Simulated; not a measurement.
# Scatterers in a linear Zn chain

Which defect blocks the current most, and in which spin?

Program: an electronic-structure code. Level of theory: DFT PBE, plane waves, PAW; relaxation of a chain's period, in the first sound run; inputs show where later runs differ. Results are calculated unless marked as measured.

Most raw output is cut from this account.

## (1) Set-up

The cell holds 1 atom: 1 Zn. Cell: a = 7.500 Å, b = 7.500 Å, c = 2.269 Å, α = 90.0°, β = 90.0°, γ = 90.0°. Vacuum lies along a and b. The structure's axis is c.

## (2) The relaxed wire

Band widths follow the bond lengths, so the chain is relaxed first. The atoms and the third cell vector are free; the box across stays fixed as vacuum. Moments are seeded so that a magnetic state can form if it lies lower. A Fermi-Dirac smearing is set since the result may be a metal. The pressure printed is a third of the stress's trace over the whole box, vacuum included; only the stress along the axis is relaxed.

The input, input.yaml:

```yaml
crystal:
  lattice:
    - [7.5, 0.0, 0.0]
    - [0.0, 7.5, 0.0]
    - [0.0, 0.0, 2.2692]
  atoms:
    - { symbol: Zn, position: [0.5, 0.5, 0.0], spin: 0.5 }
magnetization:
  spin_polarized: true
kpoints:
  mp_grid: { grid: [1, 1, 36] }
scf:
  occupations: { method: fermi_dirac, width: 0.05 }
hamiltonian:
  xc: pbe
relax:
  cell: { fix: [a, b, alpha, beta, gamma] }
  max_steps: 60
```

Run with:

```sh
$ dft run input.yaml --threads 4 --pin off --max-ram 8192MiB --backend cpu --events-out ev --progress --plain --runs-dir out
```

It took 9.7 s on 4 threads of Arm Neoverse V2, shared host; peak memory 0.41 GiB.

Relaxation path:

```csv
step,energy less that of the first step (eV),largest force component (eV/Å),pressure (GPa),volume (Å³)
1,0.0000,0.0000,1.36,127.64
2,-0.0848,0.0000,0.85,131.79
3,-0.1555,0.0000,0.31,138.01
4,-0.1724,0.0000,0.03,142.35
5,-0.1736,0.0000,-0.04,143.70
6,-0.1737,0.0000,-0.06,144.09
7*,-0.1757,0.0000,-0.04,144.09
8,-0.1757,0.0000,-0.06,144.49
9*,-0.1757,0.0000,-0.06,144.49
```

Relaxation steps marked * repeat the geometry before them on a plane-wave basis chosen anew for their cell, so energy and pressure can jump there.

```csv
cell as run,before,after,change
c (Å),2.269,2.569,+13.2 %
```

The relaxed structure:

```xyz
1
Lattice="7.5000 0.0000 0.0000 0.0000 7.5000 0.0000 0.0000 0.0000 2.5687" Properties=species:S:1:pos:R:3
Zn    3.7500    3.7500    0.0000
```

This step gave:

```yaml
energy_at_zero_smearing: -3318.0726 eV
cell_length_along_the_wire: 2.569 Å
```

The cell's length comes to 2.569 Å with no moment. That is +13 % against the start, more than a small adjustment.

The cell grew by 13.2 % in its periodic edges.

## (3) The perfect wire

This step: DFT PBE, plane waves, PAW; channels and complex bands of a perfect chain.

At the relaxed period the Bloch states of the perfect chain are found at each energy: those that move forward count the open channels, and those that decay describe how a disturbance dies away inside the wire itself. An energy step of 0.035 eV is under the 0.039 eV that the program asks for its thermal average at 300 K.

The input, input.yaml:

```yaml
crystal:
  lattice:
    - [7.5, 0.0, 0.0]
    - [0.0, 7.5, 0.0]
    - [0.0, 0.0, 2.5686676467]
  atoms:
    - { symbol: Zn, position: [0.5, 0.5, 0.0] }
kpoints:
  mp_grid: { grid: [1, 1, 32] }
scf:
  occupations: { method: fermi_dirac, width: 0.05 }
hamiltonian:
  xc: pbe
output:
  transmission:
    e_range: [-2, 2]
    de: 0.035
    kmesh: [1, 1]
    reduced_basis: true
    leads: [[0, 0]]
```

The job ended after 22 s (4 threads; peak memory 0.49 GiB).

Numbers from this step:

| Item | Value |
| --- | --- |
| energy at zero smearing | -3318.0723 eV |
| channels at the energy nearest the Fermi level, one spin | 0 |
| conductance of the lead as this run defines it | 0.2084 G₀ |
| slowest decay in the lead at the energy nearest the Fermi level | 0.015 Å⁻¹ |
| band gap | 0.1636 eV |

The open channels of the lead, one spin by energy, zero at the Fermi level:

```csv
energy (eV),"open channels of the lead, one spin"
-2.000,1
-1.895,1
-1.790,1
-1.685,1
-1.615,1
-1.510,1
-1.405,1
-1.300,1
-1.195,1
-1.090,1
-0.985,1
-0.915,1
-0.810,1
-0.705,1
-0.600,1
-0.495,1
-0.390,1
-0.285,1
-0.215,1
-0.110,1
-0.005,0
0.100,0
0.205,2
0.310,2
0.415,2
0.485,2
0.590,2
0.695,3
0.800,3
0.905,3
1.010,3
1.115,3
1.185,3
1.290,3
1.395,3
1.500,3
1.605,3
1.710,3
1.815,4
1.885,4
```

The slowest values at each energy, most degenerate partners merged, listed up to 1.5 1/Å. Table of Im kz of the slowest decaying states by energy, zero at the Fermi level:

```csv
energy (eV),decay 1 (Å⁻¹),decay 2 (Å⁻¹),decay 3 (Å⁻¹),decay 4 (Å⁻¹)
-2.0000,0.662,1.01,1.17,1.30
-1.7550,0.626,0.977,1.14,1.28
-1.5100,0.588,0.942,1.12,1.26
-1.2650,0.544,0.906,1.09,1.24
-0.9850,0.489,0.862,1.05,1.21
-0.7400,0.433,0.823,1.02,1.19
-0.4950,0.366,0.781,0.985,1.17
-0.2500,0.283,0.737,0.951,1.14
-0.0050,0.0150,0.159,0.690,0.916
0.2400,0.0327,0.640,0.879,1.09
0.4850,0.0262,0.586,0.841,1.07
0.7650,0.517,0.795,1.03,1.08
1.0100,0.449,0.753,1.00,1.05
1.2550,0.368,0.708,0.975,1.01
1.5000,0.264,0.660,0.944,0.981
1.7450,0.0599,0.609,0.911,0.946
```

By hand: the program gives 2.8711 × 10^13 S/m² over the cell's cross-section of 56.25 Å² = 5.625 × 10^-19 m², so one cell conducts 1.615 × 10^-5 S. Divided by G0 = 2e²/h = 7.748 × 10^-5 S this is 0.208 G0, a resistance of 61.9 kΩ.

At the computed energy nearest the Fermi level there are 0 channels a spin, and the thermal average gives 0.208 G₀; the gap is 0.16 eV.

## (4) Relaxation of the scattering region, 16 atoms, spin collinear, defect NO placed at the side, top site

This step: DFT PBE, plane waves, PAW; relaxation of a junction in a chain, ends held.

System of this step: linear Zn chain, NO placed at the side, top site. The cell holds 16 atoms: 14 Zn, 1 N and 1 O. Its edges and angles: a = 7.500 Å, b = 7.500 Å, c = 35.961 Å, α = 90.0°, β = 90.0°, γ = 90.0°. Regions: held atoms, 7 atoms (7 Zn); free atoms, 9 atoms (7 Zn, 1 N and 1 O). Vacuum lies along a and b. The structure's axis is c.

9 atoms at the defect are free to relax, while 7 stay where the perfect chain has them, so that the ends still repeat as a lead.

The input, input.yaml:

```yaml
crystal:
  lattice:
    - [7.5, 0.0, 0.0]
    - [0.0, 7.5, 0.0]
    - [0.0, 0.0, 35.9613470535]
  atoms:
    - { symbol: Zn, position: [0.5, 0.5, 0.0] }
    - { symbol: Zn, position: [0.5, 0.5, 0.071428571] }
    - { symbol: Zn, position: [0.5, 0.5, 0.142857143] }
    - { symbol: Zn, position: [0.5, 0.5, 0.214285714] }
    - { symbol: Zn, position: [0.5, 0.5, 0.285714286] }
    - { symbol: Zn, position: [0.5, 0.5, 0.357142857] }
    - { symbol: Zn, position: [0.5, 0.5, 0.428571429] }
    - { symbol: Zn, position: [0.5, 0.5, 0.5] }
    - { symbol: Zn, position: [0.5, 0.5, 0.571428571] }
    - { symbol: Zn, position: [0.5, 0.5, 0.642857143] }
    - { symbol: Zn, position: [0.5, 0.5, 0.714285714] }
    - { symbol: Zn, position: [0.5, 0.5, 0.785714286] }
    - { symbol: Zn, position: [0.5, 0.5, 0.857142857] }
    - { symbol: Zn, position: [0.5, 0.5, 0.928571429] }
    - { symbol: "N", position: [0.5, 0.749613333, 0.5], spin: 0.3 }
    - { symbol: O, position: [0.5, 0.905613333, 0.513903817], spin: 0.3 }
magnetization:
  spin_polarized: true
kpoints:
  mp_grid: { grid: [1, 1, 2] }
scf:
  occupations: { method: fermi_dirac, width: 0.05 }
hamiltonian:
  xc: pbe
relax:
  constraints: [{ sites: [0, 1, 2, 3, 11, 12, 13] }]
  f_tol: 0.03
  max_steps: 40
```

Wall time 5.5 min (4 threads); peak memory 4 GiB; 21 min of CPU time.

Relaxation path:

```csv
step,energy less that of the first step (eV),largest force component (eV/Å)
1,0.0000,4.7620
2,-0.2738,2.5066
3,-0.3872,0.3356
4,-0.4152,0.2124
5,-0.4318,0.2799
6,-0.4434,0.2396
7,-0.4524,0.1638
8,-0.4584,0.0915
9,-0.4601,0.1069
10,-0.4637,0.0173
11,-0.4637,0.0172
12,-0.4639,0.0366
13,-0.4643,0.0081
14,-0.4643,0.0081
15,-0.4645,0.0084
16,-0.4647,0.0088
```

The run keeps the 2 symmetry operations that it works with, so distortions that break them were not tested.

The atoms that moved most (Å):

```csv
atom,dx,dy,dz,length
O16,0.000,-0.437,1.675,1.731
N15,0.000,0.190,1.085,1.102
Zn8,0.000,0.355,0.000,0.355
Zn7,0.000,0.208,0.102,0.232
Zn9,0.000,-0.175,-0.088,0.196
Zn6,0.000,0.091,0.100,0.135
Zn10,0.000,-0.013,-0.102,0.103
Zn5,0.000,0.036,0.055,0.066
```

Final coordinates:

```cif
data_structure
_symmetry_space_group_name_H-M 'P 1'
_symmetry_Int_Tables_number 1
_cell_length_a 7.5000
_cell_length_b 7.5000
_cell_length_c 35.9613
_cell_angle_alpha 90.000
_cell_angle_beta 90.000
_cell_angle_gamma 90.000
_cell_volume 2022.83
loop_
_atom_site_label
_atom_site_type_symbol
_atom_site_fract_x
_atom_site_fract_y
_atom_site_fract_z
_atom_site_occupancy
Zn1 Zn 0.50000 0.50000 0.00000 1
Zn2 Zn 0.50000 0.50000 0.07143 1
Zn3 Zn 0.50000 0.50000 0.14286 1
Zn4 Zn 0.50000 0.50000 0.21429 1
Zn5 Zn 0.50000 0.50483 0.28726 1
Zn6 Zn 0.50000 0.51210 0.35992 1
Zn7 Zn 0.50000 0.52771 0.43141 1
Zn8 Zn 0.50000 0.54736 0.49999 1
Zn9 Zn 0.50000 0.47671 0.56899 1
Zn10 Zn 0.50000 0.49830 0.64003 1
Zn11 Zn 0.50000 0.50062 0.71260 1
Zn12 Zn 0.50000 0.50000 0.78571 1
Zn13 Zn 0.50000 0.50000 0.85714 1
Zn14 Zn 0.50000 0.50000 0.92857 1
N15 N 0.50000 0.77497 0.53018 1
O16 O 0.50000 0.84738 0.56047 1
```

Numbers from this step:

| Property | Result |
| --- | --- |
| energy at zero smearing | -47402.0109 eV |
| total moment | 1.096 μB |
| absolute moment | 1.605 μB |

Site moment by atom:

```csv
atom,site moment (μB)
Zn1,-0.004
Zn2,-0.004
Zn3,-0.004
Zn4,-0.004
Zn5,-0.004
Zn6,-0.004
Zn7,-0.004
Zn8,0.012
Zn9,-0.006
Zn10,-0.008
Zn11,-0.007
Zn12,-0.006
Zn13,-0.006
Zn14,-0.005
N15,0.270
O16,0.264
```

The largest force component on a free atom ends at 0.009 eV/Å, under the limit of 0.03. N ends nearest to O at 1.22 Å and Zn at 2.02 Å; its sphere holds +0.27 μB.

## (5) Transmission, 16 atoms, spin collinear, defect NO placed at the side, top site

This step: DFT PBE, plane waves, PAW; transmission of a junction in a chain.

The cell is now read as a scatterer between two semi-infinite leads, named by two sites one period apart. The scattering states in its self-consistent potential are matched to the leads' states at each energy. One point across is taken, as for a wire in vacuum.

The input, input.yaml:

```yaml
crystal:
  lattice:
    - [7.5, 0.0, 0.0]
    - [0.0, 7.5, 0.0]
    - [0.0, 0.0, 35.9613470535]
  atoms:
    - { symbol: Zn, position: [0.5, 0.5, 0.0] }
    - { symbol: Zn, position: [0.5, 0.5, 0.071428571] }
    - { symbol: Zn, position: [0.5, 0.5, 0.142857143] }
    - { symbol: Zn, position: [0.5, 0.5, 0.214285714] }
    - { symbol: Zn, position: [0.5, 0.5048275062, 0.2872550728] }
    - { symbol: Zn, position: [0.5, 0.5120968578, 0.3599230538] }
    - { symbol: Zn, position: [0.5, 0.5277138512, 0.4314107681] }
    - { symbol: Zn, position: [0.5, 0.5473632969, 0.4999865524] }
    - { symbol: Zn, position: [0.5, 0.4767078941, 0.5689857521] }
    - { symbol: Zn, position: [0.5, 0.4983043873, 0.6400257665] }
    - { symbol: Zn, position: [0.5, 0.5006222979, 0.7126030344] }
    - { symbol: Zn, position: [0.5, 0.5, 0.785714286] }
    - { symbol: Zn, position: [0.5, 0.5, 0.857142857] }
    - { symbol: Zn, position: [0.5, 0.5, 0.928571429] }
    - { symbol: "N", position: [0.5, 0.7749720983, 0.5301792149], spin: 0.71 }
    - { symbol: O, position: [0.5, 0.8473808509, 0.5604722415], spin: 0.69 }
magnetization:
  spin_polarized: true
kpoints:
  mp_grid: { grid: [1, 1, 4] }
scf:
  occupations: { method: fermi_dirac, width: 0.05 }
hamiltonian:
  xc: pbe
output:
  transmission:
    e_range: [-2, 2]
    de: 0.035
    kmesh: [1, 1]
    reduced_basis: true
    leads: [[13, 0]]
  dos: { projected: true, e_range: [-4, 3] }
  write_potential: true
  write_density: true
  volumetric_format: npy
  elf: true
```

It took 5.9 min on 4 threads; peak memory 5.3 GiB.

This step gave:

```yaml
energy_at_zero_smearing: -47402.0128 eV
total_moment: 1.075 μB
absolute_moment: 1.623 μB
transmission_at_the_energy_nearest_the_fermi_level_spin_up: 0
transmission_at_the_energy_nearest_the_fermi_level_spin_down: 0
channels_at_the_energy_nearest_the_fermi_level_spin_up: 0
channels_at_the_energy_nearest_the_fermi_level_spin_down: 0
step_of_the_lead_s_hamiltonian: 15.8 meV
slowest_decay_in_the_lead_at_the_energy_nearest_the_fermi_level: 0.0131 Å⁻¹
conductance_of_the_junction: 0.05369 G₀
```

Transmission against energy, zero at the Fermi level:

```csv
energy (eV),spin up,spin down
-2.000,0.941,0.897
-1.790,0.914,0.897
-1.615,0.877,0.884
-1.405,0.827,0.865
-1.195,0.781,0.852
-0.985,0.732,0.852
-0.810,0.673,0.862
-0.600,0.538,0.884
-0.390,0.286,0.906
-0.215,0.0579,0.914
-0.005,0,0
0.205,3.0e-5,2.3e-4
0.415,0.00207,0.0444
0.590,0.0171,0.478
0.800,0.788,0.329
1.010,1.07,0.613
1.185,1.24,0.782
1.395,1.45,0.880
1.605,1.63,0.968
1.815,1.74,1.11
```

Table of open channels of the lead by energy, zero at the Fermi level:

```csv
energy (eV),spin up,spin down
-2.00,1,1
-1.90,1,1
-1.79,1,1
-1.69,1,1
-1.58,1,1
-1.48,1,1
-1.37,1,1
-1.23,1,1
-1.12,1,1
-1.02,1,1
-0.92,1,1
-0.81,1,1
-0.70,1,1
-0.60,1,1
-0.49,1,1
-0.39,1,1
-0.28,1,1
-0.18,1,1
-0.07,1,1
-0.01,0,0
0.07,0,0
0.17,2,2
0.28,2,2
0.38,2,2
0.48,2,2
0.59,2,2
0.69,3,3
0.80,3,3
0.91,3,3
1.01,3,3
1.11,3,3
1.22,3,3
1.36,3,3
1.47,3,3
1.57,3,3
1.68,3,3
1.78,3,4
1.89,4,4
1.99,4,4
```

Projected DOS an atom over height of the atomic layer and energy from the Fermi level. Layers: Zn Zn Zn Zn Zn Zn Zn Zn N ZnO Zn Zn Zn Zn Zn (hydrogen named only where alone); broadened by a Gaussian of 0.15 eV, since few k-points sample the long cell.

Values in states/eV, 22 rows by 15 columns, each cell a mean:
```
0.09 0.11 0.13 0.13 0.13 0.12 0.12 0.14 0.40 0.16 0.05 0.04 0.04 0.05 0.07
0.13 0.15 0.16 0.16 0.16 0.16 0.16 0.22 0.65 0.24 0.07 0.06 0.07 0.09 0.11
0.14 0.14 0.14 0.13 0.12 0.11 0.12 0.17 1.01 0.39 0.16 0.14 0.14 0.14 0.14
0.09 0.08 0.08 0.07 0.06 0.05 0.06 0.08 1.21 0.46 0.16 0.14 0.13 0.12 0.11
0.06 0.05 0.04 0.04 0.04 0.04 0.04 0.06 0.82 0.30 0.11 0.10 0.08 0.07 0.06
0.02 0.02 0.02 0.02 0.02 0.02 0.02 0.03 0.24 0.09 0.04 0.03 0.03 0.02 0.02
0.02 0.01 0.01 0.01 0.02 0.03 0.05 0.11 0.34 0.15 0.06 0.05 0.04 0.03 0.02
0.04 0.03 0.03 0.03 0.03 0.05 0.09 0.19 0.82 0.35 0.11 0.08 0.07 0.06 0.05
0.12 0.12 0.11 0.09 0.07 0.06 0.07 0.14 1.53 0.58 0.06 0.05 0.06 0.08 0.10
0.20 0.20 0.18 0.13 0.08 0.07 0.10 0.23 0.68 0.31 0.07 0.05 0.07 0.12 0.17
0.12 0.13 0.13 0.11 0.09 0.07 0.09 0.17 0.13 0.11 0.08 0.08 0.09 0.10 0.11
0.06 0.10 0.17 0.21 0.20 0.15 0.11 0.16 0.13 0.12 0.15 0.21 0.21 0.16 0.09
0.08 0.13 0.21 0.24 0.19 0.12 0.13 0.27 0.12 0.11 0.14 0.21 0.24 0.19 0.11
0.17 0.12 0.12 0.17 0.21 0.18 0.13 0.21 0.08 0.15 0.22 0.17 0.12 0.14 0.18
0.25 0.14 0.11 0.22 0.28 0.21 0.16 0.31 0.10 0.19 0.34 0.21 0.09 0.15 0.27
0.18 0.19 0.15 0.16 0.25 0.22 0.13 0.32 0.08 0.18 0.25 0.15 0.17 0.19 0.17
0.17 0.38 0.23 0.09 0.34 0.37 0.11 0.43 0.10 0.28 0.25 0.10 0.31 0.33 0.10
0.20 0.21 0.24 0.15 0.21 0.33 0.11 0.39 0.09 0.25 0.17 0.17 0.27 0.18 0.17
0.36 0.06 0.41 0.33 0.09 0.51 0.18 0.45 0.11 0.38 0.07 0.37 0.38 0.06 0.38
0.23 0.26 0.17 0.37 0.12 0.35 0.25 0.35 0.09 0.33 0.09 0.43 0.16 0.24 0.26
0.22 0.49 0.08 0.49 0.24 0.30 0.43 0.35 0.10 0.39 0.16 0.60 0.06 0.48 0.25
0.53 0.25 0.61 0.17 0.81 0.11 0.85 0.35 0.11 0.38 0.52 0.41 0.43 0.45 0.31
```
Columns: height of the atomic layer (Å) from 0 to 33.4 (not evenly spaced); rows upwards: energy from the Fermi level (eV) from -3.98 to 1.47.

Spin density in the cb plane at fractional x = 0.500, with atoms of Zn and N and O within 0.2 Å of it.

Values in e/Å³, 11 rows by 16 columns, each cell a mean:
```
 0.00  0.00  0.00  0.00  0.00  0.00  0.00  0.00  0.06  0.00  0.00  0.00  0.00  0.00  0.00  0.00
 0.00  0.00  0.00  0.00  0.00  0.00  0.02  0.11  0.24  0.02  0.00  0.00  0.00  0.00  0.00  0.00
 0.00  0.00  0.00  0.00  0.00  0.00  0.00  0.19  0.05  0.02  0.00  0.00  0.00  0.00  0.00  0.00
 0.00  0.00  0.00  0.00  0.00  0.00  0.00  0.05  0.01  0.00  0.00  0.00  0.00  0.00  0.00  0.00
 0.00  0.00  0.00  0.00  0.00  0.00  0.01  0.00  0.00  0.00 -0.01  0.00  0.00  0.00  0.00  0.00
 0.00  0.00  0.00  0.00  0.00  0.00  0.00 -0.01  0.00  0.00 -0.01  0.00  0.00  0.00  0.00  0.00
 0.00  0.00  0.00  0.00  0.00  0.00  0.00 -0.01 -0.01  0.00 -0.01  0.00  0.00  0.00  0.00  0.00
 0.00  0.00  0.00  0.00  0.00  0.00  0.00  0.00  0.00  0.00  0.00  0.00  0.00  0.00  0.00  0.00
 0.00  0.00  0.00  0.00  0.00  0.00  0.00  0.00  0.00  0.00  0.00  0.00  0.00  0.00  0.00  0.00
 0.00  0.00  0.00  0.00  0.00  0.00  0.00  0.00  0.00  0.00  0.00  0.00  0.00  0.00  0.00  0.00
 0.00  0.00  0.00  0.00  0.00  0.00  0.00  0.00  0.00  0.00  0.00  0.00  0.00  0.00  0.00  0.00
```
Columns run along c (16.0 Å, from fractional 0.32 to 0.77 of the cell), rows up along b (7.5 Å). Atoms in or near the plane, at fractional coordinates: Zn at (0.36, 0.51), Zn at (0.43, 0.53), Zn at (0.50, 0.55), Zn at (0.57, 0.48), Zn at (0.64, 0.50), Zn at (0.71, 0.50), N at (0.53, 0.77), O at (0.56, 0.85).

Electrostatic potential energy in the cb plane at fractional x = 0.500, with atoms of Zn and N and O within 0.2 Å of it. With pseudopotentials it is smooth inside the atoms' cores, unlike the true potential.

Ten even steps from '0' (-45 eV) to '9' (3 eV), each cell a mean:
```
99999999999999999999999999999999999999999999
99999999999999999999999997326999999999999999
99999999999999999999998642003899999999999999
99999999999999999999995000004999999999999999
99999999999999999999994001458999999999999999
99999999999999999999987225899999999999999999
88999988899987789998657788999999998899999888
57899754589863347884213789877899976578997656
13788410268841015872001588533589841137984113
01687300158830004873002686200268620026872001
02688410268852136886335886200268720026873001
35899754689986678998878997411479853358986335
88999988899998899999999999766799987789998878
99999999999999999999999999999999999999999999
99999999999999999999999999999999999999999999
99999999999999999999999999999999999999999999
99999999999999999999999999999999999999999999
99999999999999999999999999999999999999999999
99999999999999999999999999999999999999999999
99999999999999999999999999999999999999999999
```
Columns run along c (16.0 Å, from fractional 0.29 to 0.74 of the cell; values clipped at the 3rd and 97th percentile), rows up along b (7.5 Å). Atoms in or near the plane, at fractional coordinates: Zn at (0.36, 0.51), Zn at (0.43, 0.53), Zn at (0.50, 0.55), Zn at (0.57, 0.48), Zn at (0.64, 0.50), Zn at (0.71, 0.50), N at (0.53, 0.77), O at (0.56, 0.85).

Valence density in the cb plane at fractional x = 0.500, with atoms of Zn and N and O within 0.2 Å of it. It is the smooth field of the valence electrons, not physical close to the nuclei.

Ten steps, logarithmic in the rise over the least value, from '0' (0 e/Å³) to '9' (30 e/Å³), each cell a mean:
```
00000000000000000000001211000000000000000000
00000000000000000000113542000000000000000000
00000000000000000012335664100000000000000000
00000000000000000024555663100000000000000000
00000000000000000024554432000000000000000000
00000000000000000113442110000000000000000000
00011000011110001222221000000000000000000000
01233211124421113653111111000112210011221000
11477411248852125995211343211246521113663111
12599521259962125884112687311279841125995211
11477411135531112432112798411268731124884111
01133110012210001111011465211124321112332111
00001000000000000000001122100011100000110000
00000000000000000000000000000000000000000000
00000000000000000000000000000000000000000000
00000000000000000000000000000000000000000000
00000000000000000000000000000000000000000000
00000000000000000000000000000000000000000000
00000000000000000000000000000000000000000000
00000000000000000000000000000000000000000000
```
Columns run along c (16.0 Å, from fractional 0.32 to 0.77 of the cell), rows up along b (7.5 Å). Atoms in or near the plane, at fractional coordinates: Zn at (0.36, 0.51), Zn at (0.43, 0.53), Zn at (0.50, 0.55), Zn at (0.57, 0.48), Zn at (0.64, 0.50), Zn at (0.71, 0.50), N at (0.53, 0.77), O at (0.56, 0.85).

By hand: the program gives 7.3953 × 10^12 S/m² over the cell's cross-section of 56.25 Å² = 5.625 × 10^-19 m², so one cell conducts 4.160 × 10^-6 S. Divided by G0 = 2e²/h = 7.748 × 10^-5 S this is 0.0537 G0, a resistance of 240 kΩ.

The conductance is 0.0537 G₀, with 0 spin-up and 0 spin-down channels open in the lead; the transmission at the nearest energy alone would give 0 G₀, so T(E) varies within the thermal window. The lead's Hamiltonian steps by 15.8 meV, which the program lets pass, though it counts in the error estimate. The largest term of the program's error estimate is 90 %.

(Continued in part 2 of 2.)

[Logs are printed without paths, hosts, clocks, repeated set-up lines and the standing remarks that a program may print on its own settings, such as how far it seeks lower states.]

[Hosts, paths, dates, database ids (printed as entryN), source tags and the programs' standing remarks are cut or masked in the printed files.]
